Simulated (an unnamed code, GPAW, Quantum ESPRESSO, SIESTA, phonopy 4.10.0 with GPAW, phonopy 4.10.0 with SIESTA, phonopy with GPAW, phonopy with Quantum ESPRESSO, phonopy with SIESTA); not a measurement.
# LiMgI3 (Pm-3m): zone-centre modes from displaced atoms, part 2 of 2

Aim: the zone-centre modes of LiMgI3 (Pm-3m) from the forces on displaced atoms, in more than one program.

Quantum ESPRESSO 7.5; DFT LDA, scalar-relativistic, plane waves, PseudoDojo norm-conserving pseudopotentials (first level; the others are named where they enter).

So far, highest optical zone-centre mode (no LO-TO term) (cm⁻¹): step 5 (force constants by phonopy, Quantum ESPRESSO LDA (own cell)) 201.

The structure was built from a prototype and need not be the compound's stable phase.

### Step 7. From forces to phonons, GPAW LDA dzp

Level of this step: DFT LDA, scalar-relativistic, numerical atomic orbitals (dzp), GPAW PAW setups (phonopy 4.10.0 with GPAW).

Contents of phonons.py:

```python
import numpy as np
import phonopy

ph = phonopy.load('phonopy_disp.yaml', produce_fc=False, is_nac=False)
f = np.load('forces.npy')
ph.forces = f - f.mean(axis=1, keepdims=True)
ph.produce_force_constants()
ph.symmetrize_force_constants()
ph.run_qpoints([[0, 0, 0]])
print('THz', np.round(ph.qpoints.frequencies[0], 3))
ph.set_irreps([0, 0, 0], degeneracy_tolerance=0.05)
ph.show_irreps()
```

On the command line:

```bash
python phonons.py
```

Log:

```text
THz [-5.361 -5.361 -5.361 -1.575 -1.575 -1.575 -1.148 -1.148 -1.148 -0.
  0.     0.     6.465  6.465  6.465]

-------------------------------
  Irreducible representations
-------------------------------
q-point: [0. 0. 0.]
Point group: m-3m
Point group at q-point: m-3m

Original rotation matrices:

     1         2         3         4         5         6
 --------  --------  --------  --------  --------  --------
  1  0  0  -1  0  0   0 -1  0   0  1  0  -1  0  0   1  0  0
  0  1  0   0 -1  0   1  0  0  -1  0  0   0 -1  0   0  1  0
  0  0  1   0  0 -1   0  0  1   0  0 -1   0  0  1   0  0 -1

     7         8         9        10        11        12
 --------  --------  --------  --------  --------  --------
  0  1  0   0 -1  0   1  0  0  -1  0  0   0 -1  0   0  1  0
 -1  0  0   1  0  0   0 -1  0   0  1  0  -1  0  0   1  0  0
  0  0  1   0  0 -1   0  0 -1   0  0  1   0  0 -1   0  0  1

    13        14        15        16        17        18
 --------  --------  --------  --------  --------  --------
 -1  0  0   1  0  0   0  1  0   0 -1  0   0  0  1   0  0 -1
  0  1  0   0 -1  0   1  0  0  -1  0  0   1  0  0  -1  0  0
  0  0 -1   0  0  1   0  0 -1   0  0  1   0  1  0   0 -1  0

    19        20        21        22        23        24
 --------  --------  --------  --------  --------  --------
  0  0  1   0  0 -1   0  0  1   0  0 -1   0  0  1   0  0 -1
  0 -1  0   0  1  0  -1  0  0   1  0  0   0  1  0   0 -1  0
  1  0  0  -1  0  0   0 -1  0   0  1  0  -1  0  0   1  0  0

    25        26        27        28        29        30
 --------  --------  --------  --------  --------  --------
  0  0 -1   0  0  1   0  0 -1   0  0  1   0  0 -1   0  0  1
  1  0  0  -1  0  0   0 -1  0   0  1  0  -1  0  0   1  0  0
  0 -1  0   0  1  0  -1  0  0   1  0  0   0  1  0   0 -1  0

    31        32        33        34        35        36
 --------  --------  --------  --------  --------  --------
  0  0 -1   0  0  1   0  1  0   0 -1  0   1  0  0  -1  0  0
[...]
37        38        39        40        41        42
 --------  --------  --------  --------  --------  --------
[...]
43        44        45        46        47        48
 --------  --------  --------  --------  --------  --------
[...]
Transformation matrix:

 1.000  0.000  0.000
 0.000  1.000  0.000
 0.000  0.000  1.000

Rotation matrices after transformation matrix:

     E         i        C4        S4       C4^2       sgh
 --------  --------  --------  --------  --------  --------
[...]
C4        S4       C4^2       sgh       C2        sgd
 --------  --------  --------  --------  --------  --------
[...]
C4^2       sgh       C2        sgd       C3        S6
 --------  --------  --------  --------  --------  --------
[...]
C2        sgd       C3        S6        C4        S4
 --------  --------  --------  --------  --------  --------
[...]
C3        S6        C2        sgd       C3        S6
 --------  --------  --------  --------  --------  --------
[...]
C4        S4        C3        S6        C4        S4
 --------  --------  --------  --------  --------  --------
[...]
0  1  0   0 -1  0   0  0  1   0  0 -1   0  0  1   0  0 -1
  1  0  0  -1  0  0   1  0  0  -1  0  0   0 -1  0   0  1  0

    C3        S6        C2        sgd       C3        S6
 --------  --------  --------  --------  --------  --------
  0 -1  0   0  1  0  -1  0  0   1  0  0   0 -1  0   0  1  0
  0  0  1   0  0 -1   0  0  1   0  0 -1   0  0 -1   0  0  1
 -1  0  0   1  0  0   0  1  0   0 -1  0   1  0  0  -1  0  0

    C2        sgd       C3        S6        C4        S4
 --------  --------  --------  --------  --------  --------
 -1  0  0   1  0  0   0  1  0   0 -1  0   1  0  0  -1  0  0
  0  0 -1   0  0  1   0  0 -1   0  0  1   0  0 -1   0  0  1
  0 -1  0   0  1  0  -1  0  0   1  0  0   0  1  0   0 -1  0

Character table:

  1 (  -5.361): T1u
    ( 3,   0.0) ( 3, 180.0) ( 1,   0.0) ( 1, 180.0) ( 1, 180.0) ( 1,   0.0)
    ( 1,   0.0) ( 1, 180.0) ( 1, 180.0) ( 1,   0.0) ( 1, 180.0) ( 1,   0.0)
    ( 1, 180.0) ( 1,   0.0) ( 1, 180.0) ( 1,   0.0) ( 0,   0.0) ( 0,   0.0)
    ( 1, 180.0) ( 1,   0.0) ( 0,   0.0) ( 0,   0.0) ( 1,   0.0) ( 1, 180.0)
    ( 0,   0.0) ( 0,   0.0) ( 1, 180.0) ( 1,   0.0) ( 0,   0.0) ( 0,   0.0)
    ( 1,   0.0) ( 1, 180.0) ( 0,   0.0) ( 0,   0.0) ( 1,   0.0) ( 1, 180.0)
    ( 0,   0.0) ( 0,   0.0) ( 1, 180.0) ( 1,   0.0) ( 0,   0.0) ( 0,   0.0)
    ( 1, 180.0) ( 1,   0.0) ( 0,   0.0) ( 0,   0.0) ( 1,   0.0) ( 1, 180.0)

  4 (  -1.575): T2u
    ( 3,   0.0) ( 3, 180.0) ( 1, 180.0) ( 1,   0.0) ( 1, 180.0) ( 1,   0.0)
    ( 1, 180.0) ( 1,   0.0) ( 1, 180.0) ( 1,   0.0) ( 1,   0.0) ( 1, 180.0)
    ( 1, 180.0) ( 1,   0.0) ( 1,   0.0) ( 1, 180.0) ( 0,   0.0) ( 0,   0.0)
    ( 1,   0.0) ( 1, 180.0) ( 0,   0.0) ( 0,   0.0) ( 1, 180.0) ( 1,   0.0)
    ( 0,   0.0) ( 0,   0.0) ( 1,   0.0) ( 1, 180.0) ( 0,   0.0) ( 0,   0.0)
    ( 1, 180.0) ( 1,   0.0) ( 0,   0.0) ( 0,   0.0) ( 1, 180.0) ( 1,   0.0)
    ( 0,   0.0) ( 0,   0.0) ( 1,   0.0) ( 1, 180.0) ( 0,   0.0) ( 0,   0.0)
    ( 1,   0.0) ( 1, 180.0) ( 0,   0.0) ( 0,   0.0) ( 1, 180.0) ( 1,   0.0)

  7 (  -1.148): T1u
[...]
10 (  -0.000): T1u
[...]
13 (   6.465): T1u
    ( 3,   0.0) ( 3, 180.0) ( 1,   0.0) ( 1, 180.0) ( 1, 180.0) ( 1,   0.0)
    ( 1,   0.0) ( 1, 180.0) ( 1, 180.0) ( 1,   0.0) ( 1, 180.0) ( 1,   0.0)
    ( 1, 180.0) ( 1,   0.0) ( 1, 180.0) ( 1,   0.0) ( 0,   0.0) ( 0,   0.0)
    ( 1, 180.0) ( 1,   0.0) ( 0,   0.0) ( 0,   0.0) ( 1,   0.0) ( 1, 180.0)
    ( 0,   0.0) ( 0,   0.0) ( 1, 180.0) ( 1,   0.0) ( 0,   0.0) ( 0,   0.0)
    ( 1,   0.0) ( 1, 180.0) ( 0,   0.0) ( 0,   0.0) ( 1,   0.0) ( 1, 180.0)
    ( 0,   0.0) ( 0,   0.0) ( 1, 180.0) ( 1,   0.0) ( 0,   0.0) ( 0,   0.0)
    ( 1, 180.0) ( 1,   0.0) ( 0,   0.0) ( 0,   0.0) ( 1,   0.0) ( 1, 180.0)
```

Worked out from the results:

- highest optical zone-centre mode (no LO-TO term): 215.7 cm⁻¹
- lowest optical zone-centre mode: -178.8 cm⁻¹

No LO-TO term; unit eigenvectors of the mass-weighted matrix. Modes at Γ, with each element's share of the kinetic energy (negative means imaginary):

```tsv
mode	frequency (cm⁻¹)	symmetry	Li %	Mg %	I %
1	-178.8	T1u	96	0	4
2	-178.8	T1u	96	0	4
3	-178.8	T1u	96	0	4
4	-52.5	T2u	0	0	100
5	-52.5	T2u	0	0	100
6	-52.5	T2u	0	0	100
7	-38.3	T1u	3	26	72
8	-38.3	T1u	3	26	72
9	-38.3	T1u	3	26	72
10	0.0	T1u	2	6	92
11	0.0	T1u	2	6	92
12	0.0	T1u	2	6	92
13	215.7	T1u	0	68	32
14	215.7	T1u	0	68	32
15	215.7	T1u	0	68	32
```

The highest optical mode goes from 201 cm⁻¹ in the first level to 216 cm⁻¹ in the same cell.

### Step 8. Side by side: Quantum ESPRESSO LDA PseudoDojo 76 (own cell) and GPAW LDA dzp

Both runs label their modes, so like is set beside like.

Numbers from this step:

- root-mean-square difference: 48.22 cm⁻¹
- largest difference: 90.73 cm⁻¹

Optical modes, paired by symmetry label. Frequencies side by side, by row:

```tsv
q (reciprocal lattice)	mode	Quantum ESPRESSO LDA PseudoDojo 76 (own cell) (cm⁻¹)	GPAW LDA dzp (cm⁻¹)
0 0 0	1	-169.8	-178.8
0 0 0	2	-169.8	-178.8
0 0 0	3	-169.8	-178.8
0 0 0	4	-24.92	-52.54
0 0 0	5	-24.92	-52.54
0 0 0	6	-24.92	-52.54
0 0 0	10	52.43	-38.3
0 0 0	11	52.43	-38.3
0 0 0	12	52.43	-38.3
0 0 0	13	200.6	215.7
0 0 0	14	200.6	215.7
0 0 0	15	200.6	215.7
```

The largest difference on the solved modes is 90.7 cm⁻¹, 45 % of the first level's highest frequency, on a mode that goes from 52 to 38i cm⁻¹.

### Step 9. Forces on displaced atoms, SIESTA LDA DZP

Strictly confined atomic orbitals (DZP) keep the basis small; forces then carry an error of the basis and a ripple from the real-space grid.

This step: DFT LDA, numerical atomic orbitals (DZP), PseudoDojo norm-conserving pseudopotentials converted to PSML (SIESTA 5.4.2).

Contents of forces.py:

```python
import os
import numpy as np
from ase.io import read, write
from ase.units import Rydberg
from ase.calculators.siesta import Siesta
from ase.calculators.siesta.parameters import Species
from glob import glob

def calculator(label):
    return Siesta(label='siesta', directory=label, command='mpirun -n 4 siesta < PREFIX.fdf > PREFIX.out', xc='PW92', basis_set='DZP',
                  energy_shift=0.005 * Rydberg, mesh_cutoff=800 * Rydberg, spin='non-polarized', pseudo_path=os.path.abspath('pseudo'), symlink_pseudos=True,
                  species=[Species(symbol=e, basis_set='DZP', pseudopotential=e + '.psml') for e in ['Li', 'Mg', 'I']],
                  fdf_arguments={'kgrid.MonkhorstPack': ['4 0 0 0.0', '0 4 0 0.0', '0 0 4 0.0'], 'SCF.DM.Tolerance': 1e-6, 'MaxSCFIterations': 200, 'SCF.MustConverge': True,
                                 'ElectronicTemperature': '0.01 eV', 'SCF.Mixer.Weight': 0.2, 'SCF.Mixer.History': 8, 'Diag.ParallelOverK': True, 'PAO.Polarization.NonPerturbative': True,
                                 'Grid.CellSampling': ['0.5 0.5 0.0', '0.5 0.0 0.5', '0.0 0.5 0.5']})

forces = []
for name in sorted(glob('POSCAR-*')):
    atoms = read(name, format='vasp')
    atoms.calc = calculator(name.replace('POSCAR', 'disp'))
    forces.append(atoms.get_forces())
    print(name, 'energy', round(atoms.get_potential_energy(), 6), 'eV  largest force', round(float(abs(forces[-1]).max()), 5), 'eV/A', flush=True)
np.save('forces.npy', np.array(forces))
```

Contents of POSCAR:

```
Li Mg I 
 1.0000000000000000
     5.6326814000000009    0.0000000000000000    0.0000000000000000
     0.0000000000000000    5.6326814000000009    0.0000000000000000
     0.0000000000000000    0.0000000000000000    5.6326814000000009
 Li  Mg  I  
   1   1   3
Direct
  0.0000000000000000  0.0000000000000000  0.0000000000000000
  0.5000000000000000  0.5000000000000000  0.5000000000000000
  0.5000000000000000  0.5000000000000000  0.0000000000000000
  0.5000000000000000  0.0000000000000000  0.5000000000000000
  0.0000000000000000  0.5000000000000000  0.5000000000000000
```

Contents of displace.py:

```python
import phonopy
from phonopy.interface.calculator import read_crystal_structure, write_supercells_with_displacements

cell, info = read_crystal_structure('POSCAR', interface_mode='vasp')
ph = phonopy.Phonopy(cell, supercell_matrix=[1, 1, 1], primitive_matrix='P')
ph.generate_displacements(distance=0.02)
write_supercells_with_displacements('vasp', ph.supercell, ph.supercells_with_displacements)
ph.save('phonopy_disp.yaml')
print(len(ph.supercells_with_displacements), 'displaced supercells of', len(ph.supercell), 'atoms')
```

On the command line:

```bash
python displace.py
python forces.py
```

Log:

```text
POSCAR-001 energy -2871.233284 eV  largest force 0.01252 eV/A
POSCAR-002 energy -2871.232515 eV  largest force 0.09089 eV/A
POSCAR-003 energy -2871.232523 eV  largest force 0.09421 eV/A
```

Worked out from the results:

- net force left over, by displaced cell: 0, 1.60e-4, 2.00e-5 eV/Å

The largest force components lie between 0.013 and 0.094 eV/Å.

### Step 10. From forces to phonons, SIESTA LDA DZP

phonons.py is that of step 7.

On the command line:

```bash
python phonons.py
```

Log:

```text
THz [-4.791 -4.791 -4.791 -1.031 -1.031 -1.031 -0.    -0.     0.     0.794
  0.794  0.794  6.743  6.743  6.743]

-------------------------------
  Irreducible representations
-------------------------------
q-point: [0. 0. 0.]
Point group: m-3m
Point group at q-point: m-3m

Original rotation matrices:

     1         2         3         4         5         6
 --------  --------  --------  --------  --------  --------
  1  0  0  -1  0  0   0 -1  0   0  1  0  -1  0  0   1  0  0
  0  1  0   0 -1  0   1  0  0  -1  0  0   0 -1  0   0  1  0
  0  0  1   0  0 -1   0  0  1   0  0 -1   0  0  1   0  0 -1

     7         8         9        10        11        12
 --------  --------  --------  --------  --------  --------
[...]
13        14        15        16        17        18
 --------  --------  --------  --------  --------  --------
[...]
37        38        39        40        41        42
[...]
43        44        45        46        47        48
[...]
Transformation matrix:

 1.000  0.000  0.000
 0.000  1.000  0.000
[...]
C2        sgd       C3        S6        C4        S4
[...]
C3        S6        C2        sgd       C3        S6
[...]
C4        S4        C3        S6        C4        S4
[...]
C3        S6        C2        sgd       C3        S6
 --------  --------  --------  --------  --------  --------
[...]
C2        sgd       C3        S6        C4        S4
 --------  --------  --------  --------  --------  --------
[...]
0  0 -1   0  0  1   0  0 -1   0  0  1   0  0 -1   0  0  1
  0 -1  0   0  1  0  -1  0  0   1  0  0   0  1  0   0 -1  0

Character table:

  1 (  -4.791): T1u
    ( 3,   0.0) ( 3, 180.0) ( 1,   0.0) ( 1, 180.0) ( 1, 180.0) ( 1,   0.0)
    ( 1,   0.0) ( 1, 180.0) ( 1, 180.0) ( 1,   0.0) ( 1, 180.0) ( 1,   0.0)
    ( 1, 180.0) ( 1,   0.0) ( 1, 180.0) ( 1,   0.0) ( 0,   0.0) ( 0,   0.0)
[...]
4 (  -1.031): T2u
[...]
7 (  -0.000): T1u
[...]
10 (   0.794): T1u
[...]
13 (   6.743): T1u
[...]
( 0,   0.0) ( 0,   0.0) ( 1, 180.0) ( 1,   0.0) ( 0,   0.0) ( 0,   0.0)
    ( 1, 180.0) ( 1,   0.0) ( 0,   0.0) ( 0,   0.0) ( 1,   0.0) ( 1, 180.0)
```

Numbers from this step:

| Property | Result |
| --- | --- |
| highest optical zone-centre mode (no LO-TO term) | 224.9 cm⁻¹ |
| lowest optical zone-centre mode | -159.8 cm⁻¹ |

No LO-TO term; unit eigenvectors of the mass-weighted matrix. Modes at Γ, with each element's share of the kinetic energy (negative means imaginary):

```tsv
mode	frequency (cm⁻¹)	symmetry	Li %	Mg %	I %
1	-159.8	T1u	96	0	4
2	-159.8	T1u	96	0	4
3	-159.8	T1u	96	0	4
4	-34.4	T2u	0	0	100
5	-34.4	T2u	0	0	100
6	-34.4	T2u	0	0	100
7	0.0	T1u	2	6	92
8	0.0	T1u	2	6	92
9	0.0	T1u	2	6	92
10	26.5	T1u	2	23	75
11	26.5	T1u	2	23	75
12	26.5	T1u	2	23	75
13	224.9	T1u	0	71	29
14	224.9	T1u	0	71	29
15	224.9	T1u	0	71	29
```

Displacements in mode 2 (-159.8 cm⁻¹), the largest set to 1:
```
Li1  0.00  1.00 -0.80
Mg2  0.00  0.02 -0.02
I3   0.00 -0.03  0.00
I4   0.00  0.01  0.03
I5   0.00 -0.03  0.03
```

Displacements in mode 14 (224.9 cm⁻¹), the largest set to 1:
```
Li1  0.00  0.00 -0.01
Mg2  0.00  0.07  1.00
I3   0.00  0.00 -0.27
I4   0.00 -0.02  0.04
I5   0.00  0.00  0.04
```

The highest optical mode goes from 201 cm⁻¹ in the first level to 225 cm⁻¹ in the same cell.

### Step 11. Side by side: Quantum ESPRESSO LDA PseudoDojo 76 (own cell) and SIESTA LDA DZP

Worked out from the results:

```yaml
root_mean_square_difference: 19.05 cm⁻¹
largest_difference: 25.93 cm⁻¹
```

Optical modes, paired by symmetry label. Frequencies side by side, by row:

```tsv
q (reciprocal lattice)	mode	Quantum ESPRESSO LDA PseudoDojo 76 (own cell) (cm⁻¹)	SIESTA LDA DZP (cm⁻¹)
0 0 0	1	-169.8	-159.8
0 0 0	2	-169.8	-159.8
0 0 0	3	-169.8	-159.8
0 0 0	4	-24.92	-34.4
0 0 0	5	-24.92	-34.4
0 0 0	6	-24.92	-34.4
0 0 0	10	52.43	26.5
0 0 0	11	52.43	26.5
0 0 0	12	52.43	26.5
0 0 0	13	200.6	224.9
0 0 0	14	200.6	224.9
0 0 0	15	200.6	224.9
```

The largest difference on the solved modes is 25.9 cm⁻¹, 13 % of the first level's highest frequency, on a mode that goes from 52 to 26 cm⁻¹.

### Step 12. The ladder

Results are set side by side.

Optical modes at the zone centre, no LO-TO term. Levels:

```tsv
level	volume (Å³/atom)	highest (cm⁻¹)	median (cm⁻¹)	lowest optical (cm⁻¹)	imaginary modes
Quantum ESPRESSO LDA PseudoDojo 76 (own cell)	35.74	200.6	13.8	-169.8	6
GPAW LDA dzp	35.74	215.7	-45.4	-178.8	9
SIESTA LDA DZP	35.74	224.9	-3.9	-159.8	6
```

The highest mode spans 200.6 to 224.9 cm⁻¹ over the rows.

### Step 13. Results

```
space group after relaxation                                                   : Pm-3m
highest and lowest optical mode, Quantum ESPRESSO LDA PseudoDojo 76 (own cell) : 201 and -170 cm⁻¹
highest and lowest optical mode, GPAW LDA dzp                                  : 216 and -179 cm⁻¹
highest and lowest optical mode, SIESTA LDA DZP                                : 225 and -160 cm⁻¹
highest optical zone-centre mode (no LO-TO term) (first level)                 : 200.6 cm⁻¹
```

**Reading.** With Quantum ESPRESSO LDA the optical modes of LiMgI3 at the zone centre run from 170i to 201 cm⁻¹, so the structure is a saddle point at this level. Without the LO-TO term the highest polar mode is the transverse one. In the first level's cell, SIESTA LDA DZP misses Quantum ESPRESSO LDA PseudoDojo 76 by 9.5 %, and GPAW LDA dzp, the farthest, misses it by 24 % of its highest frequency (root mean square). GPAW LDA dzp and SIESTA LDA DZP stand 18 % apart by the same measure. Imaginary modes count as negative numbers here; near zero a small change of the force constants moves a frequency far, so these shares overstate differences in soft modes and another measure could rank the levels otherwise. The forces of GPAW LDA dzp don't sum to zero, a ripple of the grid, which takes part in the differences above. Every level has imaginary modes at the zone centre, so this structure is a saddle point. No LO-TO term was added to the displaced-cell results, so polar modes near Γ lack their splitting. These are harmonic frequencies at zero temperature: anharmonic shifts and linewidths and thermal expansion are left out. Spin-orbit coupling is left out, which can matter for the heavy elements here. The unnamed code's run uses PAW files made for PBE under another functional. The structure is a hypothetical one, built on a prototype.

[Host names and launcher messages were left out of these logs when they were recorded.]

[Logs are printed without paths, hosts, clocks, repeated set-up lines and the standing remarks that a program may print on its own settings, such as how far it seeks lower states.]

[Hosts, paths, dates, database ids (printed as entryN), source tags and the programs' standing remarks are cut or masked in the printed files.]
